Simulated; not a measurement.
# Offsets and T(E) for MgO/LiF, part 2 of 5

Aim: the band alignment of MgO/LiF and what a thin layer of the second crystal passes. The lead is MgO rock salt(001) and the layer set into it LiF rock salt(001), on a common net of side 2.878 Å (-4.2 % and +0.0 % against typed lattice constants near PBE's). Layer spacings come from each crystal relaxed along the normal on that net, and the joins take the mean spacing. The first steps treat the bulk crystals alone. LDA has lattice constants of its own, so the true strain differs.

LDA DFT, plane waves, PAW files (the session's first sound run).

So far. Step 3 (Band edges, strain 0, crystal LiF rock salt(001)): The searched edges give 9.07 eV, as on the mesh.

The structure was built from a prototype and need not be the compound's stable phase.

## 4. Relaxing along the normal, strain -0.0423, crystal MgO rock salt(001)

System of this step: MgO. The structure is tetragonal, space group I4/mmm (No. 139). The conventional cell has a = 2.878 Å, b = 2.878 Å, c = 4.376 Å, α = 90.00°, β = 90.00°, γ = 90.00°. Nearest to O lie 6 Mg at 2.04 to 2.19 Å. Nearest to Mg lie 6 O at 2.04 to 2.19 Å. Farther neighbours and most contacts between anions are not listed.

The crystal is held to the common net and relaxed along the normal.

File input.yaml:

```yaml
crystal:
  lattice:
    - [2.878, 0.0, 0.0]
    - [0.0, 2.878, 0.0]
    - [0.0, 0.0, 4.3759253572]
  atoms:
    - { symbol: O, position: [0.0, 0.0, 0.0] }
    - { symbol: Mg, position: [0.5, 0.5, 0.0] }
    - { symbol: O, position: [0.5, 0.5, 0.5] }
    - { symbol: Mg, position: [0.0, 0.0, 0.5] }
kpoints:
  mp_grid: { grid: [8, 8, 6] }
scf:
  occupations: { method: fixed }
  max_iter: 120
hamiltonian:
  xc: lda
output: {}
relax:
  f_tol: 0.01
  max_steps: 40
  cell: { fix: [a, b, angles] }
```

On the command line:

```sh
$ dft run input.yaml --threads 4 --pin off --max-ram 10240MiB --backend cpu --events-out ev --progress --plain --runs-dir out
```

Numbers of over 12 decimals in the logs are rounded to 6 here.

The program printed:

```text
[...]
Crystal: 4 atoms, lattice volume = 36.245 Å³
Basis set: ecut = 420 eV, 691 PW (Γ)
Bands: 20, of which v1, the nominal top of the filled ones, is band 16 counted from 1 (15 counted from 0)
Symmetry: 32 space group operations
[...]
k-points: 60 of 384
[...]
SCF iter   1: F=—  HF=-4920.085250 eV  |F-HF|=—  |Δ(HF+E_count)|=         —  Δρ=1.80e-2  dr2=9.32e-2  ethr=1.77e-3  ⟨swp⟩=4.7  Hψ=4984  notcnv=0  defer=86
[...]
SCF iter   6: F=-4920.049129 eV  HF=-4920.049129 eV  |F-HF|=6.89e-10  |Δ(HF+E_count)|=   5.63e-8  Δρ=2.55e-6  dr2=1.01e-9  ethr=2.65e-10  ⟨swp⟩=2.6  Hψ=4489  notcnv=0
SCF 1 converged in 6 iterations: F = -4920.049129 eV  dr2 = 1.01e-9
[...]
relax step   1: F+E_penalty+E_count = -4920.04912854 eV  Δ(F+E_penalty+E_count) = +0.000e0 eV  max|allowed force component| = 3.116e-29 eV/Å  Δτ_max = 0.0000 Å  P = +0.484 GPa  Ω = 36.245 Å³  fix = [a, b, alpha, beta, gamma]  reactions: a +5.275, b +5.275 GPa  (6 SCF iters, dr2 threshold 1.00e-7 eV, accepted)
Crystal: 4 atoms, lattice volume = 35.870 Å³
[...]
SCF iter   4: F=-4920.069914 eV  HF=-4920.069914 eV  |F-HF|=3.21e-9  |Δ(HF+E_count)|=   4.50e-6  Δρ=2.97e-5  dr2=9.74e-8  ethr=1.25e-9  ⟨swp⟩=3.0  Hψ=4920  notcnv=0
SCF 2 converged in 4 iterations: F = -4920.069914 eV  dr2 = 9.74e-8
relax step   2: F+E_penalty+E_count = -4920.06991405 eV  Δ(F+E_penalty+E_count) = -2.079e-2 eV  max|allowed force component| = 6.052e-30 eV/Å  Δτ_max = 0.0000 Å  P = +1.932 GPa  Ω = 35.870 Å³  energy of the carried Pulay correction = +2.095e-3 eV  fix = [a, b, alpha, beta, gamma]  reactions: a +6.310, b +6.310 GPa  (4 SCF iters, dr2 threshold 4.00e-7 eV, accepted)
Crystal: 4 atoms, lattice volume = 34.745 Å³
Basis set: ecut = 420 eV, 675 PW (Γ)
[...]
SCF iter   5: F=-4920.095252 eV  HF=-4920.095252 eV  |F-HF|=2.93e-9  |Δ(HF+E_count)|=   5.13e-8  Δρ=1.72e-5  dr2=3.32e-8  ethr=1.25e-9  ⟨swp⟩=4.0  Hψ=3978  notcnv=0
SCF 3 converged in 5 iterations: F = -4920.095252 eV  dr2 = 3.32e-8
[...]
relax step   3: F+E_penalty+E_count = -4920.09525193 eV  Δ(F+E_penalty+E_count) = -2.534e-2 eV  max|allowed force component| = 5.904e-30 eV/Å  Δτ_max = 0.0000 Å  P = +7.109 GPa  Ω = 34.745 Å³  energy of the carried Pulay correction = +8.507e-3 eV  fix = [a, b, alpha, beta, gamma]  reactions: a +9.669, b +9.669 GPa  (5 SCF iters, dr2 threshold 4.00e-7 eV, accepted)
[...]
relax step   4: F+E_penalty+E_count = -4920.09532620 eV  Δ(F+E_penalty+E_count) = -7.426e-5 eV  max|allowed force component| = 7.266e-30 eV/Å  Δτ_max = 0.0000 Å  P = +5.982 GPa  Ω = 34.965 Å³  energy of the carried Pulay correction = +7.234e-3 eV  fix = [a, b, alpha, beta, gamma]  reactions: a +8.979, b +8.979 GPa  (4 SCF iters, dr2 threshold 4.00e-7 eV, accepted)
[...]
relax step   5: F+E_penalty+E_count = -4920.09012362 eV  Δ(F+E_penalty+E_count) = +5.203e-3 eV  max|allowed force component| = 6.952e-30 eV/Å  Δτ_max = 0.0000 Å  P = +5.700 GPa  Ω = 34.965 Å³  fix = [a, b, alpha, beta, gamma]  reactions: a +8.800, b +8.800 GPa  stress off target by 5.01e-1 GPa on what of the cell is left free  SCF on the basis re-selected at this cell (its energy is not comparable with the rows above)  (5 SCF iters)
[...]
relax step   6: F+E_penalty+E_count = -4920.09051286 eV  Δ(F+E_penalty+E_count) = -3.892e-4 eV  max|allowed force component| = 5.978e-30 eV/Å  Δτ_max = 0.0000 Å  P = +5.976 GPa  Ω = 34.910 Å³  energy of the carried Pulay correction = +3.013e-4 eV  fix = [a, b, alpha, beta, gamma]  reactions: a +8.968, b +8.968 GPa  (4 SCF iters, dr2 threshold 4.00e-7 eV, accepted)
[...]
SCF iter   4: F=-4920.090188 eV  HF=-4920.090188 eV  |F-HF|=3.64e-12  |Δ(HF+E_count)|=  2.66e-10  Δρ=2.91e-7  dr2=6.21e-12  ethr=1.00e-12  ⟨swp⟩=3.0  Hψ=4701  notcnv=0
SCF 7 converged in 4 iterations: F = -4920.090188 eV  dr2 = 6.21e-12
relax step   7: F+E_penalty+E_count = -4920.09018762 eV  Δ(F+E_penalty+E_count) = +3.252e-4 eV  max|allowed force component| = 5.534e-30 eV/Å  Δτ_max = 0.0000 Å  P = +5.966 GPa  Ω = 34.910 Å³  fix = [a, b, alpha, beta, gamma]  reactions: a +8.964, b +8.964 GPa  stress off target by 3.05e-2 GPa on what of the cell is left free  SCF on the basis re-selected at this cell (its energy is not comparable with the rows above)  (4 SCF iters)
[...]
SCF converged after 4 iterations
Free energy (F): -4920.090188 eV
[...]
Internal energy: -4920.090188 eV  (E = F + TS)
E sigma→0 (E₀):  -4920.090188 eV
Fermi energy:    8.674148 eV
[...]
--- Stress (GPa, compression-positive) ---
        8.964416      -0.000000      -0.000000
       -0.000000       8.964416       0.000000
       -0.000000       0.000000      -0.030455
  P = ⅓ Tr σ = 5.9661 GPa (59.661 kbar)
--- Relaxed structure (5 steps of the walk, 5 accepted, 2 SCFs on fresh bases) ---
[...]
cell:  # Å, volume = 34.9102 Å³
    - [2.878, 0, 0]
    - [0, 2.878, 0]
    - [0, 0, 4.214741]
  atoms:
    - { symbol: O, position: [0, 0, 0] }
    - { symbol: Mg, position: [0.5, 0.5, 0] }
    - { symbol: O, position: [0.5, 0.5, 0.5] }
    - { symbol: Mg, position: [0, 0, 0.5] }
```

Elapsed: 3.2 s, on 4 threads of Arm Neoverse V1, shared host; peak memory 0.31 GiB.

Step by step:

| step | energy less that of the first step (eV) | largest force component (eV/Å) | pressure (GPa) | volume (Å³) |
| --- | --- | --- | --- | --- |
| 1 | 0.0000 | 0.0000 | 0.48 | 36.25 |
| 2 | -0.0208 | 0.0000 | 1.93 | 35.87 |
| 3 | -0.0461 | 0.0000 | 7.11 | 34.74 |
| 4 | -0.0462 | 0.0000 | 5.98 | 34.97 |
| 5* | -0.0410 | 0.0000 | 5.70 | 34.97 |
| 6 | -0.0414 | 0.0000 | 5.98 | 34.91 |
| 7* | -0.0411 | 0.0000 | 5.97 | 34.91 |

Relaxation steps marked * repeat the geometry before them on a plane-wave basis chosen anew for their cell, so energy and pressure can jump there.

The run keeps the 32 symmetry operations that it works with, so distortions that break them were not tested.

| conventional cell, symmetrised | before | after | change |
| --- | --- | --- | --- |
| a (Å) | 2.878 | 2.878 | +0.0 % |
| b (Å) | 2.878 | 2.878 | +0.0 % |
| c (Å) | 4.376 | 4.215 | -3.7 % |
| volume (Å³/atom) | 9.06 | 8.73 | -3.7 % |

The relaxed structure:

```xyz
4
Lattice="2.8780 0.0000 0.0000 0.0000 2.8780 0.0000 0.0000 0.0000 4.2147" Properties=species:S:1:pos:R:3 pbc="T T T"
O     0.0000    0.0000    0.0000
Mg    1.4390    1.4390    0.0000
O     1.4390    1.4390    2.1074
Mg    0.0000    0.0000    2.1074
```

This step gave:

| Property | Result |
| --- | --- |
| free energy | -4920.0902 eV |
| Fermi energy | 8.674 eV |
| pressure | 5.966 GPa |

The cell shrank by 3.7 % in volume.

## 5. Band edges, strain -0.0423, crystal MgO rock salt(001)

The band edges of the next crystal.

input.yaml: that of step 4 with these lines changed.

```diff
@@ -4,3 +4,3 @@
     - [0.0, 2.878, 0.0]
-    - [0.0, 0.0, 4.3759253572]
+    - [0.0, 0.0, 4.2147406077]
   atoms:
@@ -12,2 +12,3 @@
   mp_grid: { grid: [8, 8, 6] }
+  band_path: { path: [VBM, CBM], npoints: 24 }
 scf:
@@ -17,6 +18,7 @@
   xc: lda
-output: {}
-relax:
-  f_tol: 0.01
-  max_steps: 40
-  cell: { fix: [a, b, angles] }
+output:
+  eigenvalues: true
+checkpoint:
+  write: MgO.run
+  compress: false
+  write_wavefunctions: false
```

The program printed:

```text
[...]
Crystal: 4 atoms, lattice volume = 34.910 Å³
Basis set: ecut = 420 eV, 675 PW (Γ)
Bands: 20, of which v1, the nominal top of the filled ones, is band 16 counted from 1 (15 counted from 0)
Symmetry: 32 space group operations
[...]
k-points: 60 of 384
[...]
SCF iter   1: F=—  HF=-4920.127178 eV  |F-HF|=—  |Δ(HF+E_count)|=         —  Δρ=1.86e-2  dr2=9.42e-2  ethr=1.77e-3  ⟨swp⟩=4.7  Hψ=5002  notcnv=0  defer=87
[...]
SCF iter   6: F=-4920.090188 eV  HF=-4920.090188 eV  |F-HF|=2.19e-10  |Δ(HF+E_count)|=   8.57e-8  Δρ=2.16e-6  dr2=8.64e-10  ethr=3.13e-10  ⟨swp⟩=3.6  Hψ=3428  notcnv=0
SCF 1 converged in 6 iterations: F = -4920.090188 eV  dr2 = 8.64e-10
[...]
SCF converged after 6 iterations
Free energy (F): -4920.090188 eV
[...]
Internal energy: -4920.090188 eV  (E = F + TS)
E sigma→0 (E₀):  -4920.090188 eV
Fermi energy:    8.674164 eV
[...]
--- Band table (eV; the first three rows and the last of 60) ---
  k-point 0: bands = [... 12 lower, 7.2853, 8.6115, 8.6115, 8.6742, 13.9674, 17.8711, 19.1636, 21.9401]
  k-point 1: bands = [... 12 lower, 7.3601, 8.1313, 8.5046, 8.5046, 14.5641, 18.0971, 19.1062, 21.9782]
  k-point 2: bands = [... 12 lower, 7.5735, 7.5735, 8.2292, 8.2292, 15.8673, 18.5236, 18.7723, 21.3991]
  k-point 59: bands = [... 12 lower, 5.4044, 5.4044, 6.8195, 6.8195, 20.4970, 20.4970, 20.4970, 20.4970]
```

The job ended after 1.3 s (4 threads; peak memory 0.29 GiB; 3.8 s of CPU time).

Numbers from this step:

```
gap on the k-mesh : 5.293 eV
gap on path       : 5.293 eV, by band count; negative where bands overlap
```

Levels at VBM (eV): -4.53, -1.39, -1.39, -0.06, -0.06, 0.00, 5.29.

The searched edges give 5.29 eV, as on the mesh.

## 6. Transmission through the layer, stack MgO 9 / LiF 2, barrier thickness 3.92 Å

This step: LDA DFT, plane waves, PAW files; ballistic transmission by layer matching, the first crystal as both leads.

System of this step: MgO (9) / LiF (2). The cell holds 22 atoms: 9 O, 9 Mg, 2 F and 2 Li. Cell: a = 2.878 Å, b = 2.878 Å, c = 22.873 Å, α = 86.4°, β = 86.4°, γ = 90.0°. Regions: 0: MgO, 18 atoms (9 O and 9 Mg); 1: LiF, 4 atoms (2 F and 2 Li). The structure's axis is c.

The layer is set into the first crystal, whose middle serves as both leads. T(E) is solved over a window about the lead's gap, at the wavevectors (0, 0).

File input.yaml:

```yaml
crystal:
  lattice:
    - [2.878, 0.0, 0.0]
    - [0.0, 2.878, 0.0]
    - [1.439, 1.439, 22.7824405444]
  atoms:
    - { symbol: O, position: [0.0, 0.0, 0.0] }
    - { symbol: Mg, position: [0.5, 0.5, 0.0] }
    - { symbol: O, position: [0.4537501195, 0.4537501195, 0.0924997609] }
    - { symbol: Mg, position: [-0.0462498805, -0.0462498805, 0.0924997609] }
    - { symbol: O, position: [-0.0924997609, -0.0924997609, 0.1849995219] }
    - { symbol: Mg, position: [0.4075002391, 0.4075002391, 0.1849995219] }
    - { symbol: O, position: [0.3612503586, 0.3612503586, 0.2774992828] }
    - { symbol: Mg, position: [-0.1387496414, -0.1387496414, 0.2774992828] }
    - { symbol: O, position: [-0.1849995219, -0.1849995219, 0.3699990437] }
    - { symbol: Mg, position: [0.3150004781, 0.3150004781, 0.3699990437] }
    - { symbol: O, position: [0.2687505977, 0.2687505977, 0.4624988047] }
    - { symbol: Mg, position: [-0.2312494023, -0.2312494023, 0.4624988047] }
    - { symbol: O, position: [-0.2774992828, -0.2774992828, 0.5549985656] }
    - { symbol: Mg, position: [0.2225007172, 0.2225007172, 0.5549985656] }
    - { symbol: O, position: [0.1762508367, 0.1762508367, 0.6474983265] }
    - { symbol: Mg, position: [-0.3237491633, -0.3237491633, 0.6474983265] }
    - { symbol: O, position: [-0.3699990437, -0.3699990437, 0.7399980875] }
    - { symbol: Mg, position: [0.1300009563, 0.1300009563, 0.7399980875] }
    - { symbol: F, position: [0.0859382471, 0.0859382471, 0.8281235058] }
    - { symbol: Li, position: [-0.4140617529, -0.4140617529, 0.8281235058] }
    - { symbol: F, position: [-0.4559372908, -0.4559372908, 0.9118745816] }
    - { symbol: Li, position: [0.0440627092, 0.0440627092, 0.9118745816] }
kpoints:
  mp_grid: { grid: [8, 8, 1] }
scf:
  occupations: { method: fixed }
  max_iter: 120
hamiltonian:
  xc: lda
output:
  eigenvalues: true
  transmission:
    leads: [[8, 10]]
    kpoints: [[0.0, 0.0]]
    e_range: [-1.5, 7.3]
    de: 0.11
  write_potential: true
  write_density: true
  volumetric_format: npy
```

The program printed:

```text
Warning: crystal.symmetry: narrowed to the stabiliser of the k-point mesh — unitary ops 16 → 4; excluded 12 operations that carry a point of the 8×8×1 mesh (shift [0, 0, 0]) off the mesh (the run samples exactly the mesh kpoints.mp_grid names, as under crystal.symmetry.detect: false, and its converged state has the mesh's symmetry, not the crystal's; ε∞, the Born charges and the force constants of a linear response (`dielectric:` by the response, `phonons.method: dfpt`) are averaged over those of the crystal's operations that the state keeps within a tolerance, where `mesh_tensors`, `unaveraged_element` or `gamma_mean_max_change_ev_ang2` stands beside them; [rest of the remark cut]
[...]
Crystal: 22 atoms, lattice volume = 188.704 Å³
Basis set: ecut = 420 eV, 3689 PW (Γ)
Bands: 104, of which v1, the nominal top of the filled ones, is band 82 counted from 1 (81 counted from 0)
Symmetry: 4 space group operations
k-points: 21 of 64
[...]
SCF iter   1: F=—  HF=-24137.781232 eV  |F-HF|=—  |Δ(HF+E_count)|=         —  Δρ=1.94e-2  dr2=5.54e-1  ethr=1.77e-3  ⟨swp⟩=5.2  Hψ=7888  notcnv=0  defer=397
[...]
SCF iter   8: F=-24137.565089 eV  HF=-24137.565089 eV  |F-HF|=4.16e-8  |Δ(HF+E_count)|=   8.47e-8  Δρ=6.61e-6  dr2=5.43e-8  ethr=6.10e-11  ⟨swp⟩=12.7  Hψ=10572  notcnv=0
SCF 1 converged in 8 iterations: F = -24137.565089 eV  dr2 = 5.43e-8
[...]
transmission: 4 of 38 steps passed
transmission: 8 of 38 steps passed
[...]
transmission: 38 of 38 steps passed
SCF converged after 8 iterations
Free energy (F): -24137.565089 eV
[...]
Internal energy: -24137.565089 eV  (E = F + TS)
E sigma→0 (E₀):  -24137.565089 eV
Fermi energy:    7.885377 eV
[...]
--- Band table (eV; the first three rows and the last of 21) ---
  k-point 0: bands = [... 78 lower, 7.7844, 7.8130, 7.8854, 7.8854, 13.2815, 13.8322, 13.9633, 15.2505, ... 18 higher]
  k-point 1: bands = [... 78 lower, 7.7118, 7.7452, 7.8153, 7.8373, 13.8525, 14.2717, 14.3836, 15.4183, ... 18 higher]
  k-point 2: bands = [... 78 lower, 7.4989, 7.5256, 7.6322, 7.6998, 14.7382, 15.2662, 15.3280, 15.7061, ... 18 higher]
  k-point 20: bands = [... 78 lower, 6.4453, 6.4995, 6.6323, 6.6425, 16.9546, 16.9592, 17.3420, 17.3602, ... 18 higher]
--- Transmission ---
  basis      : 69 plane waves across, 38 finite elements along
  points     : 1, as listed
  energies   : 81 from -1.500000 to 7.300000 eV about the Fermi level, 0.110000 eV apart; the leads are filled to 2.698068 eV, and channels, transmission and decay are at 2.680000 eV
  crystal 0  : O1Mg1, at the sites [8, 10], period 2.1074 Å, over 18.97 Å; its Hamiltonian steps by up to 0.0 meV
    offset         : up to 0.0000 Å between an atom of the period and one for which it stands
    channels       : 0.000000e0 a spin
    conductance    : none, the energies end too early or step too widely for 300 K: set another output.transmission.e_range or a lower de, or, where they end at an eighth of basis.ecutwfc, a higher one
    slowest decay  : 0.3507 /Å at (0.0000, 0.0000)
  junction   : crystal 0 to crystal 0, 8.79 to 29.46 Å
    transmission   : 0.000000e0 a spin
[...]
```

The job ended after 9.8 s (4 threads; peak memory 0.79 GiB).

This step gave:

```
free energy                                     : -24137.5651 eV
Fermi energy                                    : 7.885 eV
gap on the k-mesh                               : 5.396 eV
potential step in the lower lead                : 0 meV
slowest decay in the lead, at its filling level : 0.3507 Å⁻¹
```

One spin. The transmission, mean over the listed wavevectors by energy, zero at the highest filled level on the SCF mesh:

| energy (eV) | transmission, mean over the listed wavevectors |
| --- | --- |
| -1.50 | 0.00391 |
| -1.17 | 0.00358 |
| -0.84 | 0.00330 |
| -0.62 | 0.00291 |
| -0.29 | 0.00195 |
| 0.04 | 2.7e-4 |
| 0.37 | 0 |
| 0.59 | 0 |
| 0.92 | 0 |
| 1.25 | 0 |
| 1.58 | 0 |
| 1.80 | 0 |
| 2.13 | 0 |
| 2.46 | 0 |
| 2.79 | 0 |
| 3.01 | 0 |
| 3.34 | 0 |
| 3.67 | 0 |
| 4.00 | 0 |
| 4.22 | 0 |
| 4.55 | 0 |
| 4.88 | 0 |
| 5.21 | 0 |
| 5.43 | 0.953 |
| 5.76 | 0.894 |
| 6.09 | 0.873 |
| 6.42 | 0.877 |
| 6.64 | 0.889 |
| 6.97 | 0.916 |
| 7.30 | 0.946 |

Lower lead, k parallel (0, 0); values up to 1.5 1/Å, a degenerate pair printed once or twice; energies at which all values exceed this have no row. Table of Im kz of the slowest decaying states by energy, zero at the highest filled level on the SCF mesh:

| energy (eV) | decay 1 (Å⁻¹) | decay 2 (Å⁻¹) | decay 3 (Å⁻¹) | decay 4 (Å⁻¹) |
| --- | --- | --- | --- | --- |
| -1.500 | 0.405 | 1.11 | - | - |
| -0.950 | 1.10 | - | - | - |
| -0.510 | 1.09 | - | - | - |
| 0.040 | 0.0588 | 0.0589 | 1.08 | - |
| 0.480 | 0.188 | 0.464 | 1.07 | - |
| 1.030 | 0.273 | 0.642 | 1.06 | 1.49 |
| 1.470 | 0.311 | 0.730 | 1.04 | 1.45 |
| 2.020 | 0.339 | 0.807 | 1.03 | 1.40 |
| 2.460 | 0.349 | 0.852 | 1.01 | 1.36 |
| 3.010 | 0.348 | 0.894 | 0.994 | 1.30 |
| 3.450 | 0.337 | 0.919 | 0.976 | 1.25 |
| 4.000 | 0.307 | 0.943 | 0.953 | 1.19 |
| 4.550 | 0.255 | 0.928 | 0.959 | 1.13 |
| 4.990 | 0.185 | 0.906 | 0.967 | 1.08 |
| 5.540 | 0.876 | 0.974 | 1.01 | - |
| 5.980 | 0.851 | 0.946 | 0.976 | - |
| 6.530 | 0.816 | 0.865 | 0.974 | - |
| 6.970 | 0.786 | 0.793 | 0.971 | - |

At the listed wavevectors the lead's channels close after +0.04 eV and open again at +5.43 eV (grid energies). At +5.63 eV, 0.2 eV over the upper of these grid energies, the mean transmission is 0.91, and at -0.16 eV it is 0.0014.

(Continued in part 3 of 5.)

[Logs are printed without paths, hosts, clocks, repeated set-up lines and the standing remarks that a program may print on its own settings, such as how far it seeks lower states.]

[Hosts, paths, dates, database ids (printed as entryN), source tags and the programs' standing remarks are cut or masked in the printed files.]
